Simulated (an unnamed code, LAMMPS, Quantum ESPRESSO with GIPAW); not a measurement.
# Melt-quench, DFT and GIPAW on a model borate glass

Which local units give which NMR lines? A small periodic model is made and every site computed. The system is a borate glass of 42 atoms, B12Ca6O24.

Most raw output is cut from this account.

### Step 1. A classical quench

A glass has no crystal structure to start from, so one is made by melting and cooling. A pair potential does this in seconds, where DFT would need days.

6 B2O3 and 6 CaO are placed at random in a cube, melted at 2200 K and cooled at 20 K/ps under a pair potential with partial charges, then annealed from 600 K and put through a short minimisation. The parameters are a working set for making starting structures, not a validated force field for this composition.

glass.data reads:

```
glass

42 atoms
3 atom types

0 8.1130 xlo xhi
0 8.1130 ylo yhi
0 8.1130 zlo zhi

Masses

1 10.810 # B
2 40.078 # Ca
3 15.999 # O

Atoms # charge

1 1 1.4175 3.6893 0.3875 5.6583
2 1 1.4175 2.0740 7.6937 0.3048
3 1 1.4175 0.1422 5.9539 6.0678
4 1 1.4175 2.5151 6.7080 6.3334
5 1 1.4175 0.3523 4.2408 2.3082
6 1 1.4175 0.4517 0.4068 6.1620
7 1 1.4175 7.9159 3.0360 6.9331
8 1 1.4175 5.2717 2.8962 3.7697
9 1 1.4175 6.5598 0.1483 5.8943
10 1 1.4175 5.8126 2.0792 7.6650
11 1 1.4175 2.5302 2.6926 1.4437
12 1 1.4175 0.3638 7.0534 2.9112
13 2 0.9450 1.3053 2.6948 2.7749
14 2 0.9450 1.9928 4.9043 0.4629
15 2 0.9450 7.0634 4.3330 4.3839
16 2 0.9450 6.8711 7.1573 1.7594
17 2 0.9450 4.7752 0.4655 8.0808
18 2 0.9450 4.5776 4.8999 6.3308
19 3 -0.9450 1.5218 0.7879 1.6947
20 3 -0.9450 3.7191 6.5900 2.7726
21 3 -0.9450 6.5276 0.2647 3.0482
22 3 -0.9450 5.4712 1.1529 4.9113
23 3 -0.9450 0.3042 6.3328 1.2280
24 3 -0.9450 1.6113 5.0665 3.5434
[... 15 lines left out ...]
40 3 -0.9450 7.5287 2.5463 3.0635
41 3 -0.9450 1.8160 7.4421 4.5142
42 3 -0.9450 3.8143 6.1253 7.8947
```

in.glass reads:

```
units metal
atom_style charge
boundary p p p
read_data glass.data
pair_style hybrid/overlay coul/dsf 0.25 8.0 buck 7.0 pedone 4.0
pair_coeff * * coul/dsf
pair_coeff 1 1 buck 484.4 0.35 0.0 # B-B
pair_coeff 1 1 pedone 0.0 1.0 1.0 20.0 # short-range wall
pair_coeff 1 2 pedone 0.0 1.0 1.0 20.0 # short-range wall
pair_coeff 1 3 buck 206941.81 0.124 35.0018 # B-O
pair_coeff 1 3 pedone 0.0 1.0 1.0 0.3 # short-range wall
pair_coeff 2 2 pedone 0.0 1.0 1.0 20.0 # short-range wall
pair_coeff 2 3 buck 155667.7 0.178 42.2597 # Ca-O
pair_coeff 2 3 pedone 0.0 1.0 1.0 0.3 # short-range wall
pair_coeff 3 3 buck 9022.79 0.265 85.0921 # O-O
pair_coeff 3 3 pedone 0.0 1.0 1.0 30.0 # short-range wall
neigh_modify every 1 delay 0 check yes one 4000
minimize 1e-6 1e-6 300 3000
reset_timestep 0
timestep 0.001
velocity all create 2200 2125 mom yes rot yes
thermo_style custom step temp pe press vol density
thermo 5000
fix 1 all nvt temp 2200 2200 0.1
run 20000
unfix 1
timestep 0.002
thermo 3958
dump 1 all custom 9500 quench.dump id type xs ys zs
dump_modify 1 sort id
fix 2 all nvt temp 2200 300 0.1
run 47500
unfix 2
undump 1
thermo 2500
fix 3 all nvt temp 600 300 0.1
run 15000
unfix 3

minimize 1e-10 1e-8 2000 20000
write_dump all custom final.dump id type xs ys zs modify sort id
```

Run with:

```console
$ lmp -in in.glass -log none -nocite
```

### Step 2. Relaxation by DFT

Shieldings move by ppm for hundredths of an ångström, so the atoms must first be relaxed by DFT. Cell and atoms are free.

This step: DFT, PBEsol, plane-wave PAW, default files, scalar-relativistic, relaxation (unnamed code).

input.yaml reads:

```yaml
crystal:
  lattice:
    - [8.113, 0.0, 0.0]
    - [0.0, 8.113, 0.0]
    - [0.0, 0.0, 8.113]
  atoms:
    - { symbol: B, position: [0.788965, 0.44412, 0.993367] }
    - { symbol: B, position: [0.892906, 0.157031, 0.178372] }
    - { symbol: B, position: [0.225913, 0.530857, 0.05707] }
    - { symbol: B, position: [0.69703, 0.958106, 0.998451] }
    - { symbol: B, position: [0.722557, 0.096044, 0.478441] }
    - { symbol: B, position: [0.235011, 0.139378, 0.246153] }
    - { symbol: B, position: [0.615196, 0.678328, 0.156568] }
    - { symbol: B, position: [0.290944, 0.277142, 0.850244] }
[... 30 atom lines left out ...]
    - { symbol: O, position: [0.633003, 0.804538, 0.040414] }
    - { symbol: O, position: [0.67392, 0.226037, 0.596823] }
    - { symbol: O, position: [0.04127, 0.46219, 0.67369] }
    - { symbol: O, position: [0.273134, 0.377518, 0.990794] }
  symmetry: { detect: false }
kpoints:
  mp_grid: { grid: [2, 2, 2] }
scf:
  occupations: { method: fermi_dirac, width: 0.05 }
hamiltonian:
  xc: pbesol
output:
  forces: true
  stress: true
relax:
  f_tol: 0.04
  max_steps: 160
  escape_saddle: false
  cell: { stress_tol: 0.4, fix: [] }
```

Run with:

```console
$ dft run input.yaml --threads 4 --pin off --max-ram 10240MiB --backend cpu --events-out ev --progress --plain --runs-dir out
```

Elapsed: 4.1 min, on 4 threads; peak memory 2.1 GiB.

The steps of the relaxation:

```csv
step,energy less that of the first step (eV),largest force component (eV/Å),pressure (GPa),volume (Å³)
1,0.0000,2.9419,-9.68,534.00
2,-3.2157,1.3947,-1.47,488.70
3,-3.8842,0.9525,1.63,476.49
4,-4.4816,0.5704,0.98,473.80
5,-4.6852,0.6099,-0.72,474.93
6,-4.8261,0.4542,0.09,475.14
7,-4.8168,0.4706,0.54,468.74
8,-4.8504,0.4970,0.10,473.79
9,-4.8707,0.3090,0.07,471.53
10,-4.8600,0.2751,-0.18,474.52
11,-4.9075,0.1390,0.07,472.95
12,-4.9066,0.0739,-0.08,473.02
13,-4.9067,0.0527,-0.10,473.70
14,-4.9101,0.0695,-0.04,472.78
15,-4.9120,0.0248,0.02,472.96
16*,-4.8356,0.0251,-0.33,472.96
17,-4.8517,0.0595,0.04,470.61
18,-4.8552,0.0556,0.02,470.04
19,-4.8558,0.0383,0.04,470.34
20*,-4.8466,0.0384,0.01,470.34
```

Relaxation steps marked * repeat the geometry before them on a plane-wave basis chosen anew for their cell, so energy and pressure can jump there. Relaxation steps 7, 12, 14 were tried and not accepted.

```csv
cell as run,before,after,change
a (Å),8.113,8.321,+2.6 %
b (Å),8.113,7.643,-5.8 %
c (Å),8.113,7.423,-8.5 %
α (°),90.00,92.01,+2.2 %
β (°),90.00,87.06,-3.3 %
γ (°),90.00,93.50,+3.9 %
volume (Å³/atom),12.71,11.20,-11.9 %
```

The atoms that moved most (Å, as changes of fractional coordinates times the final cell):

```csv
atom,dx,dy,dz,length
O22,0.100,-0.311,0.466,0.568
O35,0.261,-0.195,0.427,0.538
B7,0.285,-0.141,0.426,0.532
O42,0.512,0.077,0.086,0.524
O38,-0.451,-0.026,-0.212,0.499
O28,0.220,-0.144,-0.371,0.455
O21,0.252,0.166,-0.324,0.443
O31,0.148,0.306,-0.270,0.434
```

### Step 3. Electric field gradients

Quadrupolar couplings follow from the ground-state density, with its shape near the nuclei restored by PAW, so they come from a single point.

This step: DFT, PBEsol, plane waves, default PAW files, scalar-relativistic, field gradients, on the relaxed atoms.

input.yaml reads:

```yaml
crystal:
  lattice:
    - [8.3149262, -0.24207657, 0.19944095]
    - [-0.24207657, 7.63782957, -0.12863345]
    - [0.19944095, -0.12863345, 7.41953978]
  atoms:
    - { symbol: B, position: [0.80127069, 0.44812366, 1.00124347] }
    - { symbol: B, position: [0.89081055, 0.14793539, 0.15391956] }
[... 34 atom lines left out ...]
    - { symbol: O, position: [0.90770589, 0.31175585, 0.05100915] }
    - { symbol: O, position: [0.26915188, 0.01591968, 0.13041793] }
    - { symbol: O, position: [0.65009287, 0.78602591, 0.08757525] }
    - { symbol: O, position: [0.71714336, 0.2574758, 0.58145401] }
    - { symbol: O, position: [0.01973544, 0.47268926, 0.64827627] }
    - { symbol: O, position: [0.33478166, 0.38973111, 1.00088433] }
  symmetry: { detect: false }
kpoints:
  mp_grid: { grid: [2, 2, 2] }
scf:
  occupations: { method: fixed }
hamiltonian:
  xc: pbesol
  pseudopotentials: { kind: paw, frozen_core: stored }
output:
  forces: true
  stress: true
  efg: { quadrupole_moments_barn: { B: 0.04059, Ca: -0.0408, O: -0.02558 } }
```

Run with:

```console
$ dft run input.yaml --threads 2 --pin off --max-ram 5120MiB --backend cpu --events-out ev --progress --plain --runs-dir out
```

Elapsed: 23 s, on 2 threads; peak memory 1.2 GiB.

The largest coupling is 7.0 MHz, on O26 (bridging B-O-B).

### Step 4. The SCF step for GIPAW

gipaw.x reads the ground state of pw.x, so the SCF is repeated there with files that carry the core reconstruction and a tight threshold. One k-point at (¼, ¼, ¼) stands for the zone, which converges faster than Γ at the same cost.

A patched development version of Quantum ESPRESSO. The PAW files were made with ld1.x from the pslibrary 1.0.0 recipes, with GIPAW reconstruction switched on.

scf.in reads:

```
&control
  calculation = 'scf'
  prefix = 'x'
  outdir = './tmp/'
  pseudo_dir = './'
/
&system
  ibrav = 0
  nat = 42
  ntyp = 3
  ecutwfc = 50
  ecutrho = 330
  nbnd = 120
  nosym = .true.
/
&electrons
  conv_thr = 1.0d-09
  mixing_beta = 0.7
  electron_maxstep = 100
/
ATOMIC_SPECIES
  B 10.810 B.pbesol-n-kjpaw_psl.1.0.0-gipaw.UPF
  Ca 40.078 Ca.pbesol-spn-kjpaw_psl.1.0.0-gipaw.UPF
  O 15.999 O.pbesol-n-kjpaw_psl.1.0.0-gipaw.UPF
CELL_PARAMETERS angstrom
  8.31492620 -0.24207657 0.19944095
  -0.24207657 7.63782957 -0.12863345
  0.19944095 -0.12863345 7.41953978
ATOMIC_POSITIONS crystal
  B 0.80127069 0.44812366 1.00124347
  B 0.89081055 0.14793539 0.15391956
  B 0.24587571 0.53971811 0.05540335
  B 0.70330536 0.93859593 1.00650968
  B 0.71764167 0.08678016 0.46313550
  B 0.20027724 0.13757519 0.24645417
  B 0.64763585 0.66178836 0.21289047
  B 0.32820441 0.30162242 0.83269307
[... 30 atom lines left out ...]
  O 0.65009287 0.78602591 0.08757525
  O 0.71714336 0.25747580 0.58145401
  O 0.01973544 0.47268926 0.64827627
  O 0.33478166 0.38973111 1.00088433
K_POINTS crystal
  1
  0.25 0.25 0.25 1
```

Run with:

```console
$ mpirun -np 4 pw.x -in scf.in > scf.out
```

### Step 5. Shieldings

Linear response to a magnetic field of long wavelength gives the induced current, and from it the shielding tensor of every atom at once.

nmr.in reads:

```
&inputgipaw
  job = 'nmr'
  prefix = 'x'
  tmp_dir = './tmp/'
  restart_mode = 'from_scratch'
  verbosity = 'low'
  q_gipaw = 0.01
  spline_ps = .true.
  conv_threshold = 1.0d-12
  use_nmr_macroscopic_shape = .false.
  pawproj(1) = .true.
  pawproj(2) = .true.
  pawproj(3) = .true.
/
```

Run with:

```console
$ mpirun -np 4 gipaw.x -in nmr.in > nmr.out
```

This build of gipaw.x prints that it isn't audited and that its numbers are no references by themselves.

The f-sum rule, a check on cutoff and mesh, is missed by at most 0.060 electrons on its diagonal, or 0.001 an atom. Its off-diagonal terms don't vanish on a single k-point.

### Step 6. NMR parameters atom by atom

To read the numbers as a spectroscopist would, each atom is sorted by its first and second neighbours.

The shieldings hold no macroscopic shape term. Neighbours count within bond cut-offs, each next neighbour once, also across a shared edge; Qn counts bridges to any network cation, and angles are those at anions between two network cations; modifiers count anions within a fixed reach (Li 2.6, Na and Ca 3.0, Sr 3.2, Ba 3.4, K 3.45 Å to O), and bonds to H stay out of an anion's mean; (×n) marks like atoms. Qn is a tetrahedron with n bridging anions; a number in brackets is a coordination number. C_Q is for 11B, 17O and 43Ca.

```csv
atom,surroundings,further,mean bond (Å),bridge angle (°),σ_iso (ppm),span (ppm),C_Q (MHz),η_Q
B1,B[4],next 4 B,1.471,137,88.8,6.5,-0.32,0.60
B2,B[4],next 4 B,1.472,131,88.1,4.7,0.14,0.56
B3,B[3],next 1 B,1.389,125,69.4,41.5,2.37,0.62
B4,B[3],next 2 B,1.379,134,71.8,47.3,2.39,0.53
B5,B[4],next 4 B,1.479,137,87.9,7.4,0.46,0.59
B6,B[3],next 1 B,1.379,142,68.9,36.1,2.31,0.55
B7,B[3],next 3 B,1.373,138,74.9,6.2,2.39,0.18
B8,B[3],next 2 B,1.384,126,68.6,49.2,2.66,0.49
B9,B[3],next 2 B,1.377,131,71.2,39.2,2.37,0.32
B10,B[3],next 3 B,1.374,140,75.8,12.2,2.37,0.11
B11,B[3],next 2 B,1.390,126,68.9,32.2,2.59,0.22
B12,B[3],next 2 B,1.379,137,71.4,47.2,2.31,0.64
Ca13,Ca[7],-,2.452,-,1061,96,3.56,0.06
Ca14,Ca[6],-,2.404,-,1050,111,6.55,0.32
Ca15,Ca[8],-,2.530,-,1051,142,5.19,0.42
Ca16,Ca[7],-,2.416,-,1033,74,-3.16,0.66
Ca17,Ca[5],-,2.297,-,1027,79,4.19,0.80
Ca18,Ca[8],-,2.451,-,1061,51,2.76,0.80
O19,bridging B-O-B,near 2 Ca,1.465,133,138.3,-,-6.11,0.40
O20,bridging B-O-B,near 2 Ca,1.431,142,151.5,-,-6.28,0.04
O21,bridging B-O-B,near 1 Ca,1.410,127,129.9,-,6.86,0.74
O22,bridging B-O-B,near 1 Ca,1.406,131,153.6,-,-5.51,0.16
O23,non-bridging B-O,near 2 Ca,1.350,-,35.8,-,-3.20,0.97
O24,bridging B-O-B,-,1.407,126,137.0,-,-5.82,0.97
O25,bridging B-O-B,near 1 Ca,1.427,136,132.8,-,-6.18,0.39
O26,bridging B-O-B,near 2 Ca,1.397,159,151.3,-,-6.96,0.44
O27,non-bridging B-O,near 2 Ca,1.337,-,63.9,-,3.82,0.59
O28,bridging B-O-B,near 2 Ca,1.462,113,155.0,-,-5.32,0.90
O29,bridging B-O-B,near 1 Ca,1.425,127,143.8,-,-6.21,0.76
O30,non-bridging B-O,near 2 Ca,1.357,-,58.9,-,3.40,0.78
O31,non-bridging B-O,near 2 Ca,1.328,-,20.5,-,5.36,0.10
O32,non-bridging B-O,near 3 Ca,1.372,-,68.9,-,4.08,0.75
O33,non-bridging B-O,near 2 Ca,1.338,-,57.1,-,4.50,0.35
O34,non-bridging B-O,near 2 Ca,1.334,-,48.8,-,3.98,0.23
O35,bridging B-O-B,near 2 Ca,1.447,126,147.0,-,-5.26,0.15
O36,bridging B-O-B,near 1 Ca,1.402,143,167.7,-,-6.85,0.50
O37,bridging B-O-B,near 2 Ca,1.481,137,149.8,-,-6.45,0.19
O38,non-bridging B-O,near 3 Ca,1.376,-,62.1,-,-2.88,0.99
O39,bridging B-O-B,-,1.360,156,136.2,-,-6.72,0.45
O40,bridging B-O-B,near 2 Ca,1.464,136,146.7,-,-5.83,0.68
O41,non-bridging B-O,near 3 Ca,1.363,-,63.5,-,3.47,0.95
O42,bridging B-O-B,near 1 Ca,1.418,125,127.7,-,6.34,0.94
```

Gathered by surroundings (P_Q = |C_Q| (1 + η²/3)^½):

```csv
nucleus,surroundings,atoms,scale,mean (ppm),range (ppm),mean P_Q (MHz)
11B,B[3],9,σ_iso,71.2,68.6 to 75.8,2.50
11B,B[4],3,σ_iso,88.2,87.9 to 88.8,0.32
17O,non-bridging B-O,9,σ_iso,53.3,20.5 to 68.9,4.13
17O,bridging B-O-B,15,σ_iso,144.6,127.7 to 167.7,6.52
43Ca,Ca[5],1,σ_iso,1027,-,4.62
43Ca,Ca[7],2,σ_iso,1047,1033 to 1061,3.47
43Ca,Ca[6],1,σ_iso,1050,-,6.66
43Ca,Ca[8],2,σ_iso,1056,1051 to 1061,4.19
```

### Step 7. Summary of results

```
non-bridging anions per network cation : 0.75
share of four-coordinate boron         : 3 of 12
11B, B with 3 neighbours               : 9 atoms, mean σ_iso 71.2 ppm, mean P_Q 2.50 MHz
11B, B with 4 neighbours               : 3 atoms, mean σ_iso 88.2 ppm, mean P_Q 0.32 MHz
17O, non-bridging B-O                  : 9 atoms, mean σ_iso 53.3 ppm, mean P_Q 4.13 MHz
17O, bridging B-O-B                    : 15 atoms, mean σ_iso 144.6 ppm, mean P_Q 6.52 MHz
43Ca, Ca with 5 neighbours             : 1 atom, mean σ_iso 1027 ppm, mean P_Q 4.62 MHz
43Ca, Ca with 7 neighbours             : 2 atoms, mean σ_iso 1047 ppm, mean P_Q 3.47 MHz
43Ca, Ca with 6 neighbours             : 1 atom, mean σ_iso 1050 ppm, mean P_Q 6.66 MHz
43Ca, Ca with 8 neighbours             : 2 atoms, mean σ_iso 1056 ppm, mean P_Q 4.19 MHz
```

**Reading.** The 42 atoms fall into 8 classes of surroundings; 11B covers σ_iso 68.6 to 88.8 ppm over B[3] and B[4]. Higher coordination shields B: the mean shift (read from the shieldings) drops by 17 ppm for each further neighbour. Planar BO3 has the far larger coupling (P_Q 2.5 against 0.3 MHz), which broadens its line and pulls it towards the narrow BO4 line, the more so the weaker the magnet. Non-bridging oxygens have smaller couplings than bridging ones (mean P_Q 4.1 against 6.5 MHz), as their bonds to the modifiers are more ionic. The 43Ca classes overlap, and bond length explains only part of their spread (correlation with the shift (read from the shieldings) -0.69 over 6 atoms). Over the 9 sites of class B[3], σ_iso falls with the mean bond length, by 3.6 ppm for each 0.01 Å (correlation -0.81). The cell shrank by 11.9 % in volume. A cell this small, quenched at 20 K/ps, samples local units but gives no reliable shares of them. Strain and the lack of motion tend to raise the couplings of tetrahedral and modifier sites above measured ones. In tests on four oxide crystals this set-up gave field gradients 4 to 9 % above those of a second PAW code at oxygen, and 6 % below at Al in corundum. Semilocal functionals place the empty d states of Ca too low, which deshields neighbouring O and F too much. The response used a single k-point, (¼, ¼, ¼). In tests on three oxide cells of about 25 atoms that left errors of 1 to 3.5 ppm on Si and Al, under 1 ppm on B, Li and H and 5 to 12 ppm on O (r.m.s., against a shifted 2×2×2 mesh); other nuclei were not tested. Spans missed by up to 10 ppm on Si and Al and by tens of ppm on O, so none are given for anions.

[Logs are printed without paths, hosts, clocks, repeated set-up lines and the standing remarks that a program may print on its own settings, such as how far it seeks lower states.]

[Hosts, paths, dates, database ids (printed as entryN), source tags and the programs' standing remarks are cut or masked in the printed files.]

[Where a shifted k mesh is named, it is that of the shielding runs; field gradients and relaxations by the unnamed code can have run on the unshifted mesh.]

[This study's Quantum ESPRESSO runs used a patched development version (8.0dev).]
